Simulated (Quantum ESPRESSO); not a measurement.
# In2S2, 1 layer: a series in biaxial strain, part 4 of 8

Wanted: a table for In2S2, 1 layer against biaxial strain, and what can be fitted to it.

Quantum ESPRESSO 7.5; plane-wave DFT, PBE, GBRV ultrasoft pseudopotentials.

So far. Step 2 (Relaxing cell and ions of the reference):  The last row is no step: it is a fresh SCF in the final cell with a new plane-wave basis, -0 meV from the row before. Step 3 (Relaxing the ions, -4 %): The relaxation lowers the energy by 16 meV an atom.

## Step 6: Bands along a path, -4 %

Bands along a path place the edges.

m0.bands.in reads:

```
&control
  prefix = 'm0.bands'
  outdir = './out'
  pseudo_dir = './pseudo'
  calculation = 'bands'
/
&system
  ibrav = 0
  nat = 4
  ntyp = 2
  ecutwfc = 40
  ecutrho = 200
  occupations = 'smearing'
  smearing = 'fd'
  degauss = 0.002
  nbnd = 25
/
&electrons
  conv_thr = 1e-07
  mixing_beta = 0.4
  electron_maxstep = 120
  mixing_mode = 'plain'
/
ATOMIC_SPECIES
  S   32.0600  s_pbe_v1.4.uspp.F.UPF
  In  114.8180  in_pbe_v1.4.uspp.F.UPF
CELL_PARAMETERS angstrom
  3.75891143808000 0.00000000000000 0.00000000000000
  -1.87945571904000 3.25531279584000 0.00000000000000
  0.00000000000000 0.00000000000000 20.01255609800000
ATOMIC_POSITIONS crystal
  S   0.333333333300 0.666666666700 0.366322822400
  In  0.000000000000 0.000000000000 0.429671444400
  In  0.000000000000 0.000000000000 0.570328555600
  S   0.333333333300 0.666666666700 0.633677177600
K_POINTS crystal_b
4
  0.0000000000 0.0000000000 0.0000000000 12
  0.5000000000 0.0000000000 0.0000000000 12
  0.3333333333 0.3333333333 0.0000000000 12
  0.0000000000 0.0000000000 0.0000000000 1
```

Command:

```
$ cp -r out/m0.scf.save out/m0.bands.save
$ cp out/m0.scf.xml out/m0.bands.xml
$ OMP_NUM_THREADS=1 mpirun -n 4 pw.x -nk 4 -in m0.bands.in > m0.bands.out
```

What it wrote:

```text
[banner, memory and clock lines left out]
Program PWSCF v.7.5 starts

          URL

     Atomic positions and unit cell read from directory:
     ./out/m0.bands.save/

     Message from routine setup:
     using ibrav=0 with symmetry is DISCOURAGED, use correct ibrav instead

     G-vector sticks info

     bravais-lattice index     =            0
     lattice parameter (alat)  =       7.1033  a.u.
     unit-cell volume          =    1652.5476 (a.u.)^3
     number of atoms/cell      =            4
     number of atomic types    =            2
     number of electrons       =        38.00
     number of Kohn-Sham states=           25
     kinetic-energy cutoff     =      40.0000  Ry
     charge density cutoff     =     200.0000  Ry
     Exchange-correlation=  SLA  PW   PBX  PBC
                           (   1   4   3   4   0   0   0)

     celldm(1)=   7.103313  celldm(2)=   0.000000  celldm(3)=   0.000000
     celldm(4)=   0.000000  celldm(5)=   0.000000  celldm(6)=   0.000000

     crystal axes: (cart. coord. in units of alat)
               a(1) = (   1.000000   0.000000   0.000000 )
               a(2) = (  -0.500000   0.866025   0.000000 )
               a(3) = (   0.000000   0.000000   5.324030 )

     reciprocal axes: (cart. coord. in units 2 pi/alat)
               b(1) = (  1.000000  0.577350 -0.000000 )
               b(2) = (  0.000000  1.154701  0.000000 )
               b(3) = (  0.000000 -0.000000  0.187828 )

     PseudoPot. # 1 for S  read from file:
     ./pseudo/s_pbe_v1.4.uspp.F.UPF
     Pseudo is Ultrasoft + core correction, Zval =  6.0
     Generated by new atomic code, or converted to UPF format
     Using radial grid of  907 points,  6 beta functions with:
                l(1) =   0
                l(2) =   0
                l(3) =   1
                l(4) =   1
                l(5) =   2
                l(6) =   2
     Q(r) pseudized with  8 coefficients,  rinner =    1.300   1.300   1.300
                                                       1.300   1.300

     PseudoPot. # 2 for In read from file:
     ./pseudo/in_pbe_v1.4.uspp.F.UPF
     Pseudo is Ultrasoft + core correction, Zval = 13.0
     Generated by new atomic code, or converted to UPF format
     Using radial grid of  889 points,  6 beta functions with:
                l(1) =   0
                l(2) =   0
                l(3) =   1
                l(4) =   1
                l(5) =   2
                l(6) =   2
     Q(r) pseudized with  6 coefficients,  rinner =    1.400   1.400   1.400
                                                       1.400   1.400

     atomic species   valence    mass     pseudopotential
     S                 6.00    32.06000     S ( 1.00)
     In               13.00   114.81800     In( 1.00)

     12 Sym. Ops. (no inversion) found

   Cartesian axes

     site n.     atom                  positions (alat units)
         1        S      tau(   1) = (  -0.0000000   0.5773503   1.9503136  )
         2        In     tau(   2) = (   0.0000000   0.0000000   2.2875835  )
         3        In     tau(   3) = (   0.0000000   0.0000000   3.0364462  )
         4        S      tau(   4) = (  -0.0000000   0.5773503   3.3737161  )

     number of k points=    37  Fermi-Dirac smearing, width (Ry)=  0.0020
                       cart. coord. in units 2pi/alat
        k(    1) = (   0.0000000   0.0000000   0.0000000), wk =   0.0540541
        k(    2) = (   0.0416667   0.0240563   0.0000000), wk =   0.0540541
        k(    3) = (   0.0833333   0.0481125   0.0000000), wk =   0.0540541
        k(    4) = (   0.1250000   0.0721688   0.0000000), wk =   0.0540541
        k(    5) = (   0.1666667   0.0962250   0.0000000), wk =   0.0540541
        k(    6) = (   0.2083333   0.1202813   0.0000000), wk =   0.0540541
        k(    7) = (   0.2500000   0.1443376   0.0000000), wk =   0.0540541
        k(    8) = (   0.2916667   0.1683938   0.0000000), wk =   0.0540541
        k(    9) = (   0.3333333   0.1924501   0.0000000), wk =   0.0540541
        k(   10) = (   0.3750000   0.2165064   0.0000000), wk =   0.0540541
        k(   11) = (   0.4166667   0.2405626   0.0000000), wk =   0.0540541
        k(   12) = (   0.4583333   0.2646189   0.0000000), wk =   0.0540541
        k(   13) = (   0.5000000   0.2886751   0.0000000), wk =   0.0540541
        k(   14) = (   0.4861111   0.3127314   0.0000000), wk =   0.0540541
        k(   15) = (   0.4722222   0.3367877   0.0000000), wk =   0.0540541
        k(   16) = (   0.4583333   0.3608439   0.0000000), wk =   0.0540541
        k(   17) = (   0.4444444   0.3849002   0.0000000), wk =   0.0540541
        k(   18) = (   0.4305556   0.4089564   0.0000000), wk =   0.0540541
        k(   19) = (   0.4166667   0.4330127   0.0000000), wk =   0.0540541
        k(   20) = (   0.4027778   0.4570690   0.0000000), wk =   0.0540541
        k(   21) = (   0.3888889   0.4811252   0.0000000), wk =   0.0540541
        k(   22) = (   0.3750000   0.5051815   0.0000000), wk =   0.0540541
        k(   23) = (   0.3611111   0.5292377   0.0000000), wk =   0.0540541
        k(   24) = (   0.3472222   0.5532940   0.0000000), wk =   0.0540541
        k(   25) = (   0.3333333   0.5773503   0.0000000), wk =   0.0540541
        k(   26) = (   0.3055556   0.5292377   0.0000000), wk =   0.0540541
        k(   27) = (   0.2777778   0.4811252   0.0000000), wk =   0.0540541
        k(   28) = (   0.2500000   0.4330127   0.0000000), wk =   0.0540541
        k(   29) = (   0.2222222   0.3849002   0.0000000), wk =   0.0540541
        k(   30) = (   0.1944444   0.3367877   0.0000000), wk =   0.0540541
        k(   31) = (   0.1666667   0.2886751   0.0000000), wk =   0.0540541
        k(   32) = (   0.1388889   0.2405626   0.0000000), wk =   0.0540541
        k(   33) = (   0.1111111   0.1924501   0.0000000), wk =   0.0540541
        k(   34) = (   0.0833333   0.1443376   0.0000000), wk =   0.0540541
        k(   35) = (   0.0555556   0.0962250   0.0000000), wk =   0.0540541
        k(   36) = (   0.0277778   0.0481125   0.0000000), wk =   0.0540541
        k(   37) = (   0.0000000   0.0000000   0.0000000), wk =   0.0540541

     Dense  grid:    78747 G-vectors     FFT dimensions: (  32,  32, 180)

     Smooth grid:    56607 G-vectors     FFT dimensions: (  30,  30, 160)

     The potential is recalculated from file :
     ./out/m0.bands.save/charge-density

     negative rho (up, down):  1.162E-04 0.000E+00
     Starting wfcs are   26 randomized atomic wfcs

     Band Structure Calculation
     Davidson diagonalization with overlap

     ethr =  2.63E-10,  avg # of iterations = 48.6

     End of band structure calculation

          k = 0.0000 0.0000 0.0000 (  7043 PWs)   bands (ev):

[...]
-15.3498 -15.2564 -15.0261 -14.9255 -14.8771 -14.7728 -14.7533 -14.7408
   -14.6553 -14.4850 -12.3728 -12.2709  -6.6481  -5.9669  -3.9949  -3.0554
    -2.7033  -2.5577  -1.9487   1.2424   1.6619   3.2261   3.8709   4.7404
     6.3418

          k = 0.4583 0.2646 0.0000 (  7096 PWs)   bands (ev):

   -15.3629 -15.2693 -15.0244 -14.9260 -14.8790 -14.7679 -14.7559 -14.7341
   -14.6543 -14.4784 -12.2778 -12.1824  -6.7485  -6.1220  -3.8916  -3.0092
    -2.7495  -2.5998  -2.1104   1.1883   1.5847   3.1643   3.7910   4.7105
     6.3928

          k = 0.5000 0.2887 0.0000 (  7084 PWs)   bands (ev):

   -15.3672 -15.2736 -15.0239 -14.9262 -14.8795 -14.7663 -14.7567 -14.7318
   -14.6539 -14.4762 -12.2445 -12.1514  -6.7860  -6.1757  -3.8447  -2.9924
    -2.7651  -2.6141  -2.1762   1.1729   1.5565   3.1437   3.7632   4.7002
     6.4054

          k = 0.4861 0.3127 0.0000 (  7074 PWs)   bands (ev):

   -15.3669 -15.2735 -15.0237 -14.9270 -14.8788 -14.7674 -14.7555 -14.7325
   -14.6542 -14.4761 -12.2411 -12.1482  -6.7821  -6.1716  -3.8443  -2.9992
    -2.7903  -2.6346  -2.1740   1.1879   1.5749   3.1669   3.7909   4.6265
     6.4382

          k = 0.4722 0.3368 0.0000 (  7072 PWs)   bands (ev):

   -15.3660 -15.2732 -15.0231 -14.9295 -14.8770 -14.7699 -14.7529 -14.7349
   -14.6555 -14.4761 -12.2312 -12.1391  -6.7704  -6.1596  -3.8442  -3.0259
    -2.8608  -2.6866  -2.1679   1.2290   1.6264   3.2353   3.8734   4.4361
     6.5132

          k = 0.4583 0.3608 0.0000 (  7060 PWs)   bands (ev):

   -15.3647 -15.2727 -15.0222 -14.9333 -14.8740 -14.7730 -14.7494 -14.7385
   -14.6575 -14.4760 -12.2152 -12.1243  -6.7515  -6.1402  -3.8491  -3.0906
    -2.9623  -2.7422  -2.1585   1.2858   1.7014   3.3442   4.0034   4.1901
     6.4003

          k = 0.4444 0.3849 0.0000 (  7064 PWs)   bands (ev):

   -15.3630 -15.2723 -15.0212 -14.9381 -14.8701 -14.7763 -14.7456 -14.7436
   -14.6604 -14.4759 -12.1938 -12.1045  -6.7261  -6.1140  -3.8682  -3.2075
    -3.0729  -2.7749  -2.1474   1.3452   1.7889   3.4828   3.8984   4.2106
     6.2205

          k = 0.4306 0.4090 0.0000 (  7066 PWs)   bands (ev):

   -15.3612 -15.2719 -15.0199 -14.9434 -14.8654 -14.7796 -14.7496 -14.7413
   -14.6639 -14.4758 -12.1682 -12.0809  -6.6955  -6.0824  -3.9145  -3.3648
    -3.1665  -2.7833  -2.1362   1.3952   1.8802   3.6318   3.6377   4.4391
     6.0708

          k = 0.4167 0.4330 0.0000 (  7073 PWs)   bands (ev):

   -15.3595 -15.2718 -15.0186 -14.9489 -14.8601 -14.7826 -14.7563 -14.7367
   -14.6679 -14.4757 -12.1397 -12.0545  -6.6614  -6.0472  -3.9974  -3.5403
    -3.2220  -2.7775  -2.1270   1.4267   1.9693   3.4012   3.7637   4.7037
     5.9820

          k = 0.4028 0.4571 0.0000 (  7083 PWs)   bands (ev):

   -15.3581 -15.2719 -15.0172 -14.9541 -14.8542 -14.7853 -14.7635 -14.7318
   -14.6724 -14.4756 -12.1099 -12.0270  -6.6260  -6.0106  -4.1107  -3.7161
    -3.2353  -2.7646  -2.1221   1.4344   2.0529   3.2045   3.8497   4.9866
     5.9814

          k = 0.3889 0.4811 0.0000 (  7079 PWs)   bands (ev):

   -15.3571 -15.2723 -15.0159 -14.9588 -14.8481 -14.7874 -14.7708 -14.7268
   -14.6769 -14.4754 -12.0806 -11.9999  -6.5921  -5.9757  -4.2354  -3.8785
    -3.2174  -2.7488  -2.1235   1.4186   2.1280   3.0549   3.8761   5.2675
     6.0778

          k = 0.3750 0.5052 0.0000 (  7091 PWs)   bands (ev):

   -15.3566 -15.2729 -15.0149 -14.9626 -14.8421 -14.7891 -14.7777 -14.7219
   -14.6814 -14.4752 -12.0540 -11.9753  -6.5629  -5.9459  -4.3517  -4.0165
    -3.1821  -2.7330  -2.1321   1.3859   2.1916   2.9526   3.8550   5.5217
     6.2522

          k = 0.3611 0.5292 0.0000 (  7083 PWs)   bands (ev):

   -15.3564 -15.2736 -15.0140 -14.9654 -14.8366 -14.7901 -14.7837 -14.7176
   -14.6854 -14.4750 -12.0322 -11.9551  -6.5411  -5.9241  -4.4444  -4.1207
    -3.1418  -2.7194  -2.1466   1.3480   2.2400   2.8913   3.8133   5.7214
     6.4654

          k = 0.3472 0.5533 0.0000 (  7105 PWs)   bands (ev):

   -15.3565 -15.2742 -15.0134 -14.9671 -14.8327 -14.7907 -14.7879 -14.7145
   -14.6885 -14.4748 -12.0175 -11.9415  -6.5285  -5.9122  -4.5035  -4.1849
    -3.1085  -2.7099  -2.1621   1.3179   2.2696   2.8612   3.7768   5.8438
     6.6649

          k = 0.3333 0.5774 0.0000 (  7125 PWs)   bands (ev):

   -15.3566 -15.2745 -15.0133 -14.9677 -14.8313 -14.7909 -14.7894 -14.7134
   -14.6897 -14.4747 -12.0121 -11.9366  -6.5249  -5.9091  -4.5237  -4.2062
    -3.0947  -2.7064  -2.1696   1.3063   2.2792   2.8529   3.7626   5.8823
     6.7585

          k = 0.3056 0.5292 0.0000 (  7081 PWs)   bands (ev):

   -15.3555 -15.2728 -15.0141 -14.9655 -14.8357 -14.7905 -14.7849 -14.7168
   -14.6863 -14.4753 -12.0371 -11.9597  -6.5309  -5.9095  -4.4468  -4.1289
    -3.1636  -2.7227  -2.1236   1.3583   2.2514   2.8753   3.8202   5.7763
     6.5377

          k = 0.2778 0.4811 0.0000 (  7085 PWs)   bands (ev):

   -15.3505 -15.2664 -15.0168 -14.9602 -14.8438 -14.7907 -14.7777 -14.7228
   -14.6806 -14.4779 -12.1183 -12.0349  -6.5231  -5.8747  -4.2403  -3.9282
    -3.3504  -2.7744  -1.9893   1.5065   2.2049   2.9315   3.9620   5.5744
     6.1714

          k = 0.2500 0.4330 0.0000 (  7071 PWs)   bands (ev):

   -15.3391 -15.2532 -15.0211 -14.9529 -14.8507 -14.7927 -14.7735 -14.7278
   -14.6754 -14.4838 -12.2566 -12.1633  -6.4773  -5.7651  -3.9506  -3.6499
    -3.5692  -2.8575  -1.8159   1.7168   2.1788   3.0315   4.1271   5.3717
     5.7917

          k = 0.2222 0.3849 0.0000 (  7053 PWs)   bands (ev):

   -15.3195 -15.2317 -15.0264 -14.9451 -14.8551 -14.7974 -14.7742 -14.7306
   -14.6711 -14.4941 -12.4427 -12.3370  -6.4037  -5.5694  -3.7960  -3.5543
    -3.3320  -2.9547  -1.6506   1.9501   2.1756   3.2057   4.2655   5.1820
     5.4756

          k = 0.1944 0.3368 0.0000 (  7045 PWs)   bands (ev):

   -15.2911 -15.2010 -15.0322 -14.9382 -14.8566 -14.8055 -14.7801 -14.7309
   -14.6673 -14.5093 -12.6603 -12.5415  -6.3427  -5.3018  -3.8461  -3.1954
    -3.0944  -2.9484  -1.5233   2.1689   2.1911   3.4705   4.3522   4.9735
     5.2849

          k = 0.1667 0.2887 0.0000 (  7053 PWs)   bands (ev):

   -15.2545 -15.1612 -15.0374 -14.9332 -14.8555 -14.8169 -14.7899 -14.7287
   -14.6640 -14.5288 -12.8918 -12.7602  -6.3375  -4.9985  -3.7465  -3.1200
    -2.8259  -2.6426  -1.4478   2.1198   2.4611   3.7945   4.4099   4.7153
     5.2367

          k = 0.1389 0.2406 0.0000 (  7043 PWs)   bands (ev):

   -15.2124 -15.1128 -15.0400 -14.9312 -14.8522 -14.8307 -14.8014 -14.7243
   -14.6609 -14.5518 -13.1209 -12.9773  -6.3976  -4.7201  -3.4816  -3.0694
    -2.4853  -2.3435  -1.4227   1.9978   2.7928   4.0376   4.4875   4.5098
     5.2712

          k = 0.1111 0.1925 0.0000 (  7027 PWs)   bands (ev):

   -15.1707 -15.0580 -15.0359 -14.9325 -14.8473 -14.8456 -14.8123 -14.7187
   -14.6583 -14.5771 -13.3339 -13.1794  -6.4975  -4.5330  -3.0923  -2.8687
    -2.1964  -2.0888  -1.4352   1.7970   3.1993   3.8269   4.6122   4.6915
     5.2703

          k = 0.0833 0.1443 0.0000 (  7043 PWs)   bands (ev):

   -15.1400 -15.0184 -14.9999 -14.9367 -14.8601 -14.8418 -14.8210 -14.7128
   -14.6563 -14.6031 -13.5191 -13.3545  -6.6046  -4.4508  -2.6390  -2.5260
    -1.9723  -1.8902  -1.4679   1.5339   3.3685   3.7205   4.7813   4.8855
     5.0566

          k = 0.0556 0.0962 0.0000 (  7059 PWs)   bands (ev):

   -15.1258 -14.9880 -14.9443 -14.9421 -14.8722 -14.8366 -14.8268 -14.7082
   -14.6548 -14.6275 -13.6653 -13.4914  -6.6947  -4.4314  -2.1925  -2.1251
    -1.8163  -1.7511  -1.5052   1.2420   2.9526   4.2094   4.8176   4.9068
     4.9205

          k = 0.0278 0.0481 0.0000 (  7037 PWs)   bands (ev):

   -15.1215 -14.9594 -14.9464 -14.9007 -14.8803 -14.8325 -14.8298 -14.7066
   -14.6538 -14.6464 -13.7606 -13.5796  -6.7536  -4.4335  -1.8421  -1.7839
    -1.7257  -1.6698  -1.5381   0.9861   2.6119   4.6201   4.7810   4.8320
     4.8659

          k = 0.0000 0.0000 0.0000 (  7043 PWs)   bands (ev):

   -15.1209 -14.9480 -14.9480 -14.8831 -14.8831 -14.8309 -14.8309 -14.7070
   -14.6536 -14.6536 -13.7939 -13.6101  -6.7739  -4.4362  -1.6962  -1.6962
    -1.6432  -1.6432  -1.5601   0.8769   2.4777   4.7057   4.7954   4.8485
     4.8485

     XML data file, pseudopotentials, collected wavefunctions

                                        0.00s GPU  (     658 calls)
```

Elapsed: 30 s, on 4 MPI ranks of Intel Xeon Platinum 8259CL at 2.50GHz (Skylake/Cascade Lake), shared host; peak memory 0.4 GiB.

Numbers from this step:

```
valence top, on the run's zero : -1.423 eV
gap by band count              : 2.300 eV
```

Band numbers count within the set of bands kept for display. The electronic bands at the labelled points (eV, zero at the highest filled level of the SCF mesh; v1 is the highest filled band, c1 the lowest empty one):

```csv
point,v4,v3,v2,v1,c1,c2,c3,c4
Γ,-0.27,-0.22,-0.22,-0.13,2.30,3.90,6.13,6.22
halfway,-1.74,-0.85,-0.74,-0.01,3.33,3.65,5.39,5.69
M,-1.57,-1.34,-1.19,-0.75,2.60,2.98,4.57,5.19
halfway,-2.11,-1.80,-1.35,-0.70,2.85,3.40,4.83,5.19
K,-2.78,-1.67,-1.28,-0.74,2.73,3.71,4.28,5.19
halfway,-1.69,-1.40,-1.22,-0.02,3.55,3.89,5.22,5.84
Γ,-0.27,-0.22,-0.22,-0.13,2.30,3.90,6.13,6.22
```

Along this path the valence top lies between K and Γ and the conduction bottom at Γ.

(Continued in part 5 of 8.)

[Logs are printed without paths, hosts, clocks, repeated set-up lines and the standing remarks that a program may print on its own settings, such as how far it seeks lower states.]

[Hosts, paths, dates, database ids (printed as entryN), source tags and the programs' standing remarks are cut or masked in the printed files.]

[Maps of the electrostatic potential energy from the unnamed code leave out the sawtooth potential of an applied field or a dipole correction, so their vacuum need not be flat; planar profiles and work functions include it.]
